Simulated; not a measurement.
# Y2CF2 MXene bilayer (AB) in a perpendicular field

Wanted: the out-of-plane response of the Y2CF2 MXene bilayer (AB). A positive field points along +c.

Method: plane-wave DFT, PBE-D3(BJ), built-in PAW, in the first sound run; inputs show where later runs differ.

Most raw output is cut from this account.

In doubt: Bader basins on short bonds can need a finer grid (steps 3, 8), which would bear on Bader charges.

### 1. Starting point

The cell holds 10 atoms: 4 F, 4 Y and 2 C. Its edges and angles: a = 3.478 Å, b = 3.478 Å, c = 56.010 Å, α = 90.0°, β = 90.0°, γ = 120.0°. Regions: layer 1: Y2CF2 MXene, 5 atoms (2 F, 2 Y and 1 C); layer 2: Y2CF2 MXene, 5 atoms (2 F, 2 Y and 1 C). Vacuum lies along c.

Structure file:

```xyz
10
Lattice="3.4778 0.0000 0.0000 -1.7389 3.0118 0.0000 0.0000 0.0000 56.0097" Properties=species:S:1:pos:R:3
F     0.0000    2.0079   21.7500
Y     1.7389    1.0039   22.8302
C     0.0000    0.0000   24.2024
Y     0.0000    2.0079   25.5746
F     1.7389    1.0039   26.6548
F     1.7389    1.0039   29.3548
Y     0.0000    0.0000   30.4350
C     0.0000    2.0079   31.8072
Y     1.7389    1.0039   33.1795
F     0.0000    0.0000   34.2597
```

### 2. Relaxing the slab

The starting cell is a guess, so the in-plane lattice and the atoms are relaxed first, with the slab cut off from its images along the normal.

File input.yaml:

```yaml
crystal:
  lattice:
    - [3.47776, 0.0, 0.0]
    - [-1.73888, 3.0118285083, 0.0]
    - [0.0, 0.0, 56.0096574198]
  atoms:
    - { symbol: F, position: [0.3333333333, 0.6666666667, 0.3883258888] }
    - { symbol: "Y", position: [0.6666666667, 0.3333333333, 0.4076115435] }
    - { symbol: C, position: [0.0, 0.0, 0.4321114513] }
    - { symbol: "Y", position: [0.3333333333, 0.6666666667, 0.4566113591] }
    - { symbol: F, position: [0.6666666667, 0.3333333333, 0.4758970138] }
    - { symbol: F, position: [0.6666666667, 0.3333333333, 0.5241029862] }
    - { symbol: "Y", position: [0.0, 0.0, 0.5433886409] }
    - { symbol: C, position: [0.3333333333, 0.6666666667, 0.5678885487] }
    - { symbol: "Y", position: [0.6666666667, 0.3333333333, 0.5923884565] }
    - { symbol: F, position: [0.0, 0.0, 0.6116741112] }
  periodic: [true, true, false]
kpoints:
  mp_grid: { grid: [12, 12, 1] }
hamiltonian:
  xc: pbe
  dispersion: d3bj
scf:
  occupations: { method: fermi_dirac, width: 0.05 }
  convergence: { dr2_threshold: 1.0e-09 }
relax:
  f_tol: 0.004
  max_steps: 90
  cell: {}
output:
  write_potential: true
  write_density: true
  volumetric_format: npy
```

Launch:

```
> dft run input.yaml --threads 4 --pin off --max-ram 6144MiB --backend cpu --events-out ev --progress --plain --runs-dir out
```

It took 2 min on 4 threads of Intel Xeon Platinum 8375C at 2.90GHz (Ice Lake), shared host; peak memory 1.4 GiB; 7.8 min of CPU time.

The steps of the relaxation:

| step | energy less that of the first step (eV) | largest force component (eV/Å) | volume (Å³) |
| --- | --- | --- | --- |
| 1 | 0.0000 | 0.9681 | 586.67 |
| 2 | -0.3245 | 0.1125 | 618.88 |
| 3 | -0.3260 | 0.3884 | 606.12 |
| 4 | -0.3510 | 0.0963 | 611.21 |
| 5 | -0.3530 | 0.0214 | 610.87 |
| 6 | -0.3533 | 0.0018 | 610.72 |
| 7 | -0.3533 | 0.0006 | 610.72 |
| 8* | -0.3723 | 0.0006 | 610.72 |
| 9 | -0.3718 | 0.0061 | 612.05 |
| 10 | -0.3718 | 0.0028 | 612.05 |
| 11* | -0.3727 | 0.0028 | 612.05 |

Relaxation steps marked * repeat the geometry before them on a plane-wave basis chosen anew for their cell, so energy and pressure can jump there. Relaxation step 3 was tried and not accepted.

The run keeps the 12 symmetry operations that it works with, so distortions that break them were not tested.

```csv
cell as run,before,after,change
a (Å),3.478,3.552,+2.1 %
b (Å),3.478,3.552,+2.1 %
```

The atoms that moved most (Å, along periodic axes as changes of fractional coordinates times the final cell, across vacuum about the mean position):

| atom | dx | dy | dz | length |
| --- | --- | --- | --- | --- |
| F1 | 0.000 | 0.000 | -0.332 | 0.332 |
| F10 | 0.000 | 0.000 | 0.332 | 0.332 |
| Y7 | 0.000 | 0.000 | 0.239 | 0.239 |
| Y4 | 0.000 | 0.000 | -0.239 | 0.239 |
| C3 | 0.000 | 0.000 | -0.237 | 0.237 |
| C8 | 0.000 | 0.000 | 0.237 | 0.237 |
| Y9 | 0.000 | 0.000 | 0.236 | 0.236 |
| Y2 | 0.000 | 0.000 | -0.236 | 0.236 |

Final coordinates:

```cif
data_structure
_symmetry_space_group_name_H-M 'P 1'
_symmetry_Int_Tables_number 1
_cell_length_a 3.5522
_cell_length_b 3.5522
_cell_length_c 56.0097
_cell_angle_alpha 90.000
_cell_angle_beta 90.000
_cell_angle_gamma 120.000
_cell_volume 612.05
loop_
_atom_site_label
_atom_site_type_symbol
_atom_site_fract_x
_atom_site_fract_y
_atom_site_fract_z
_atom_site_occupancy
F1 F 0.33333 0.66667 0.38240 1
Y2 Y 0.66667 0.33333 0.40341 1
C3 C 0.00000 0.00000 0.42788 1
Y4 Y 0.33333 0.66667 0.45235 1
F5 F 0.66667 0.33333 0.47321 1
F6 F 0.66667 0.33333 0.52679 1
Y7 Y 0.00000 0.00000 0.54765 1
C8 C 0.33333 0.66667 0.57212 1
Y9 Y 0.66667 0.33333 0.59659 1
F10 F 0.00000 0.00000 0.61760 1
```

The lattice constant a goes from 3.478 to 3.552 Å.

### 3. Atoms held, field 0, start network

A sawtooth potential applies the field, turning back in the middle of the vacuum. With the dipole correction the typed value is the field outside the slab. The induced dipole is small, so the SCF threshold is tight.

The cell differs from the one that the last finished run ended in (c 56.010 → 31.174 Å).

File input.yaml:

```yaml
crystal:
  lattice:
    - [3.5521950236, 0.0, 0.0]
    - [-1.7760975118, 3.0762911297, 0.0]
    - [0.0, 0.0, 31.1737357523]
  atoms:
    - { symbol: F, position: [0.3333333333, 0.6666666667, 0.2887045708] }
    - { symbol: "Y", position: [0.6666666667, 0.3333333333, 0.3264497389] }
    - { symbol: C, position: [0.0, 0.0, 0.3704238837] }
    - { symbol: "Y", position: [0.3333333333, 0.6666666667, 0.4143835799] }
    - { symbol: F, position: [0.6666666667, 0.3333333333, 0.451870808] }
    - { symbol: F, position: [0.6666666667, 0.3333333333, 0.548129192] }
    - { symbol: "Y", position: [0.0, 0.0, 0.5856164201] }
    - { symbol: C, position: [0.3333333333, 0.6666666667, 0.6295761163] }
    - { symbol: "Y", position: [0.6666666667, 0.3333333333, 0.6735502611] }
    - { symbol: F, position: [0.0, 0.0, 0.7112954292] }
kpoints:
  mp_grid: { grid: [18, 18, 1] }
  band_path:
    path: [[0, 0, 0], [0.5, 0, 0], [0.33333333, 0.33333333, 0], [0, 0, 0]]
    npoints: 16
hamiltonian:
  xc: pbe
  dispersion: d3bj
scf:
  occupations: { method: fermi_dirac, width: 0.05 }
  convergence: { dr2_threshold: 1.0e-10 }
efield:
  axis: 3
  dipole_correction: true
  ramp_position: 0.97
  ramp_width: 0.06
  amplitude: 0
output:
  dos: { projected: true, e_range: [-6, 5] }
  bader: true
  write_potential: true
  write_density: true
  volumetric_format: npy
  elf: true
```

Wall time 43 s (4 threads); peak memory 1.1 GiB.

Numbers from this step:

```yaml
dipole_along_the_normal: 7.59e-6 e·Å
gap_along_the_path: 1.105 eV
smallest_direct_gap_along_the_path: 1.275 eV
ionisation_energy_upper_face: 4.293 eV
electron_affinity_upper_face: 3.188 eV
gap_the_smaller_of_path_and_mesh: 1.105 eV
```

Running mean over a fixed 2.7 Å (it still follows the layers) of the planar mean; the ramp of the sawtooth is left out. Electron's electrostatic potential energy less the Fermi level against z:

```csv
z (Å),electron's electrostatic potential energy less the Fermi level (eV)
4,3.71
5,3.71
6,3.71
7,3.54
8,0.813
9,-4.65
10,-8.07
11,-7.80
12,-7.76
13,-8.21
14,-5.24
15,0.227
16,0.822
17,-4.23
18,-7.97
19,-7.86
20,-7.73
21,-8.24
22,-5.60
23,0.0573
24,3.35
25,3.70
26,3.71
27,3.71
```

The density of states has structure finer than the step of the table below, so its rows give means over 0.25 eV, whole bins alone (the curve runs from -6 to 2.52 eV). Peaks (eV: height): -5.920: 22.3, -1.970: 14.4, -1.230: 25.5, -0.760: 11.1, 2.020: 4.98, 2.330: 8.28.

Table of density of states by energy, zero at the Fermi level of the run, which the smearing sets inside the gap; means over each step:

energy (eV), density of states (states/eV a cell) and a bar:
```
    -2.50        0.0 
    -2.25        1.5 ####
    -2.00        9.5 ############################
    -1.75        5.3 ###############
    -1.50        6.4 ###################
    -1.25       10.3 ##############################
    -1.00        4.8 ##############
    -0.75        6.9 ####################
    -0.50        0.6 ##
    -0.25        0.0 
     0.00        0.0 
     0.25        0.0 
     0.50        0.4 #
     0.75        1.7 #####
     1.00        1.9 ######
     1.25        2.1 ######
     1.50        2.3 #######
     1.75        2.9 ########
     2.00        3.3 ##########
     2.25        3.3 ##########
```

Projected DOS per atom over height of the atomic layer and energy from the Fermi level. Layers: F Y C Y F F Y C Y F from below.

Ten even steps from '_' (0.00 states/eV) to '@' (2.76 states/eV), each cell a mean:
```
__::__::____::__::__
__::__::____::__::__
__..__..____..__..__
__..__..____..__..__
__..__..____..__..__
____________________
____________________
____________________
__..**..____..**..__
__--@@--____--@@--__
__::**::____::**::__
__::##::____::##::__
____..________..____
____________________
____________________
____________________
____________________
____________________
____________________
____________________
____________________
________****________
```
Columns: height of the atomic layer (Å) from 9 to 22.2 (not evenly spaced); rows upwards: energy from the Fermi level (eV) from -5.96 to 2.5.

Electronic bands along the path, in eV, zero at the Fermi level of the run, which the smearing sets inside the gap:

```csv
point,band 37,band 38,band 39,band 40,band 41,band 42,band 43,band 44
Γ,-0.58,-0.58,-0.58,-0.58,1.99,2.35,2.37,2.60
halfway,-1.51,-1.50,-0.72,-0.72,1.29,1.31,2.63,2.95
M,-1.21,-1.21,-0.75,-0.75,0.52,0.54,3.66,3.82
halfway,-1.31,-1.31,-1.21,-1.21,1.40,1.42,3.57,3.68
K,-1.82,-1.82,-1.21,-1.21,2.42,2.42,3.40,3.40
halfway,-1.47,-1.47,-1.04,-1.04,2.05,2.06,2.07,2.08
Γ,-0.58,-0.58,-0.58,-0.58,1.99,2.35,2.37,2.60
```

ELF in the ca plane at fractional y = 0.667, with atoms of F and Y and C within 0.2 Å of it. It is the smooth field of the valence electrons, not physical close to the nuclei.

Ten even steps from '0' (0.00) to '9' (0.84), each cell a mean:
```
00000000000000000002322688510134420002431132
00000000000000000013322688620145520003431133
00000000000000011101212676310013310002321111
00000000000001357741002442367510000000110002
00000000000002589995102213899961000000000137
00000000000013698687201115976983000000000379
00000000000002699897201114988982000000000258
00000000000001478973002322699840000000000014
00000000000000134310112563223101210001210011
```
Columns run along c (16.0 Å, from fractional 0.09 to 0.61 of the cell), rows up along a (3.6 Å). Atoms in or near the plane, at fractional coordinates: F at (0.29, 0.33), Y at (0.41, 0.33).

Electrostatic potential energy in the ca plane at fractional y = 0.667, with atoms of F and Y and C within 0.2 Å of it. With pseudopotentials it is smooth inside the atoms' cores, unlike the true potential.

Ten even steps from '0' (-46 eV) to '9' (6 eV), each cell a mean:
```
89999999999999999987778999877789999999999999
89999999999999999987678999876789999999999999
89999888999999999988778999887889999999999999
99987546889999999998889999998899999999999999
99972001589999999999999525899999999999999999
99850000479999999999997100699999999999999999
99861000489999999999998201799999999999999999
99985114789999999999999877999999999999999999
99998777899999999998889999988889999999999999
```
Columns run along c (16.0 Å, from fractional 0.35 to 0.86 of the cell; values clipped at the 3rd and 97th percentile), rows up along a (3.6 Å). Atoms in or near the plane, at fractional coordinates: Y at (0.41, 0.33), C at (0.63, 0.33).

Valence density in the ca plane at fractional y = 0.667, with atoms of F and Y and C within 0.2 Å of it. It is the smooth field of the valence electrons, not physical close to the nuclei.

Ten steps, logarithmic in the rise over the least value, from '0' (0.0 e/Å³) to '9' (3.6 e/Å³), each cell a mean:
```
45544333333100013444544333445444321000000000
55544323343100123445554333455544321000000000
44444333332100012334444444444433210000000000
33445676421000001222344565543222110000000000
23358998631000000112346777643211000000000000
22369999731000000012346888753210000000000000
22368999731000000012346788653211000000000000
33346887521000001112345676543211100000000000
44444554322100012233344454443332210000000000
```
Columns run along c (16.0 Å, from fractional 0.35 to 0.86 of the cell), rows up along a (3.6 Å). Atoms in or near the plane, at fractional coordinates: Y at (0.41, 0.33), C at (0.63, 0.33).

The gap is 1.11 eV, with the valence edge 4.29 eV and the conduction edge 3.19 eV under the upper vacuum level.

### 4. Single point, field 0.1 V/Å

Changes to input.yaml since step 3:

```diff
@@ -30,8 +30,6 @@
   dipole_correction: true
-  ramp_position: 0.97
-  ramp_width: 0.06
-  amplitude: 0
+  ramp_position: 0.9494
+  ramp_width: 0.1012
+  amplitude: 0.1
 output:
-  dos: { projected: true, e_range: [-6, 5] }
-  bader: true
   write_potential: true
@@ -39,2 +37 @@
   volumetric_format: npy
-  elf: true
```

The job ended after 34 s (4 threads; peak memory 1.1 GiB; 2.2 min of CPU time).

The dipole is 0.0628 e·Å, and the gap 0.827 eV.

### 5. Single point, field -0.1 V/Å

Changes to input.yaml since step 4:

```diff
@@ -32,3 +32,3 @@
   ramp_width: 0.1012
-  amplitude: 0.1
+  amplitude: -0.1
 output:
```

Wall time 34 s (4 threads); peak memory 1.1 GiB; 2.2 min of CPU time.

The dipole is -0.0629 e·Å, and the gap 0.827 eV.

### 6. Single point, field 0.2 V/Å

Changes to input.yaml since step 5:

```diff
@@ -32,3 +32,3 @@
   ramp_width: 0.1012
-  amplitude: -0.1
+  amplitude: 0.2
 output:
```

Run time: 30 s. Hardware: 4 threads; peak memory 1.1 GiB; 1.9 min of CPU time.

The dipole is 0.126 e·Å, and the gap 0.551 eV.

### 7. Single point, field -0.2 V/Å

Changes to input.yaml since step 6:

```diff
@@ -32,3 +32,3 @@
   ramp_width: 0.1012
-  amplitude: 0.2
+  amplitude: -0.2
 output:
```

The job ended after 31 s (4 threads; peak memory 1.1 GiB; 2 min of CPU time).

The dipole is -0.126 e·Å, and the gap 0.551 eV.

### 8. Atoms held, field 0.35 V/Å

Changes to input.yaml since step 7:

```diff
@@ -30,6 +30,8 @@
   dipole_correction: true
-  ramp_position: 0.9494
-  ramp_width: 0.1012
-  amplitude: -0.2
+  ramp_position: 0.9306
+  ramp_width: 0.1387
+  amplitude: 0.35
 output:
+  dos: { projected: true, e_range: [-6, 5] }
+  bader: true
   write_potential: true
@@ -37 +39,2 @@
   volumetric_format: npy
+  elf: true
```

It took 48 s on 4 threads; peak memory 1.1 GiB.

The dipole is 0.231 e·Å, and the gap 0.284 eV.

### 9. Response, atoms held

This step: plane-wave DFT, PBE-D3(BJ), built-in PAW; response to a field along the normal, atoms held.

The dipoles give the slope, and the difference of two potentials shows where the field is screened.

This step gave:

```yaml
equivalent_conductor_thickness_p_eps_0ae: 10.41 Å
distance_between_the_outer_atoms: 13.17 Å
```

Dipole of the cell against applied field:

```
applied field (V/Å)  dipole of the cell (e·Å)
             -0.200                    -0.126
             -0.100                   -0.0629
              0.000                    7.6e-6
              0.100                    0.0628
              0.200                     0.126
              0.350                     0.231
```

Local field over the applied field, running mean. From the potentials at -0.1 and 0.1 V/Å; running mean over 2.5 Å. The local field over applied field by z:

z (Å), local field over applied field and a bar:
```
      4.5      1.000 ##############################
      5.0      0.999 ##############################
      5.5      0.998 ##############################
      6.0      0.993 ##############################
      6.5      0.980 #############################
      7.0      0.941 ############################
      7.5      0.861 ##########################
      8.0      0.748 ######################
      8.5      0.614 ##################
      9.0      0.471 #############
      9.5      0.330 #########
     10.0      0.217 #####
     10.5      0.133 ###
     11.0      0.075 #
     11.5      0.048 
     12.0      0.066 #
     12.5      0.118 ##
     13.0      0.196 #####
     13.5      0.303 ########
     14.0      0.438 ############
     14.5      0.572 #################
     15.0      0.678 ####################
     15.5      0.722 #####################
     16.0      0.702 #####################
     16.5      0.613 ##################
     17.0      0.487 ##############
     17.5      0.348 #########
     18.0      0.229 ######
     18.5      0.142 ###
     19.0      0.082 #
     19.5      0.049 
     20.0      0.062 
     20.5      0.110 ##
     21.0      0.184 ####
     21.5      0.286 ########
     22.0      0.421 ############
     22.5      0.565 ################
     23.0      0.703 #####################
     23.5      0.825 ########################
     24.0      0.918 ###########################
     24.5      0.970 #############################
     25.0      0.990 ##############################
     25.5      0.997 ##############################
     26.0      0.999 ##############################
     26.5      1.000 ##############################
```

The induced electron density oscillates, so the rows of the table below give means over windows of 1 Å about each position, cut where the curve ends. Its maxima inside the range that stand out by 2 % of the span (Å: e/Å³ per V/Å): 8.4: 0.00281, 9.1: 0.00193, 10.2: 0.00148, 11.7: 1.2e-4, 13.4: -7.2e-4, 14.3: -0.00114, 16.5: 0.00274, 17.2: 0.00189, 18.3: 0.00146, 19.8: 1.1e-4, 21.5: -7.2e-4, 22.4: -0.00112. Its minima: 8.8: 0.00112, 9.7: 7.2e-4, 11.4: -1.1e-4, 12.8: -0.00146, 14.0: -0.00189, 14.7: -0.00274, 16.9: 0.00114, 17.8: 7.2e-4, 19.5: -1.2e-4, 20.9: -0.00148, 22.1: -0.00193, 22.8: -0.00281.

Electrons, planar mean, per unit field. Induced electron density against z; means over each step:

```
z (Å)  induced electron density (e/Å³ per V/Å)
    5                                   3.1e-6
    6                                   3.3e-5
    7                                   3.2e-4
    8                                  0.00192
    9                                  0.00158
   10                                  0.00112
   11                                   4.7e-4
   12                                  -3.5e-4
   13                                 -0.00113
   14                                 -0.00146
   15                                 -0.00179
   16                                  0.00136
   17                                  0.00172
   18                                  0.00109
   19                                   5.6e-4
   20                                  -2.9e-4
   21                                 -0.00117
   22                                 -0.00134
   23                                 -0.00213
   24                                  -4.7e-4
   25                                  -5.0e-5
   26                                  -4.7e-6
```

The smaller of the gaps on the path and on the k-mesh, counted as 0 under 0.03 eV. Table of gap by applied field:

```
applied field (V/Å)  gap (eV)
             -0.200     0.551
             -0.100     0.827
              0.000      1.11
              0.100     0.827
              0.200     0.551
              0.350     0.284
```

By hand: between -0.1 and 0.1 V/Å the dipole changes by 0.1257 e·Å, a slope of 0.6285 e·Å²/V. A perfect conductor of thickness t has p = ε₀AEt, so t = 180.95 × 0.6285 / 10.928 = 10.41 Å (e/ε₀ = 180.95 V·Å, A in Å²).

The induced dipole is that of a conductor 10.41 Å thick.

(Part 1 of 2 ends here.)

[Logs are printed without paths, hosts, clocks, repeated set-up lines and the standing remarks that a program may print on its own settings, such as how far it seeks lower states.]

[Hosts, paths, dates, database ids (printed as entryN), source tags and the programs' standing remarks are cut or masked in the printed files.]

[Maps of the electrostatic potential energy from the program leave out the sawtooth potential of an applied field or a dipole correction, so their vacuum need not be flat; planar profiles and work functions include it.]

[The density of states shown here was stored with 400 of the rows of the run's finer table, so its peaks can read low, often by over a quarter, or be missed, and its means over a window can be off by a tenth or more.]
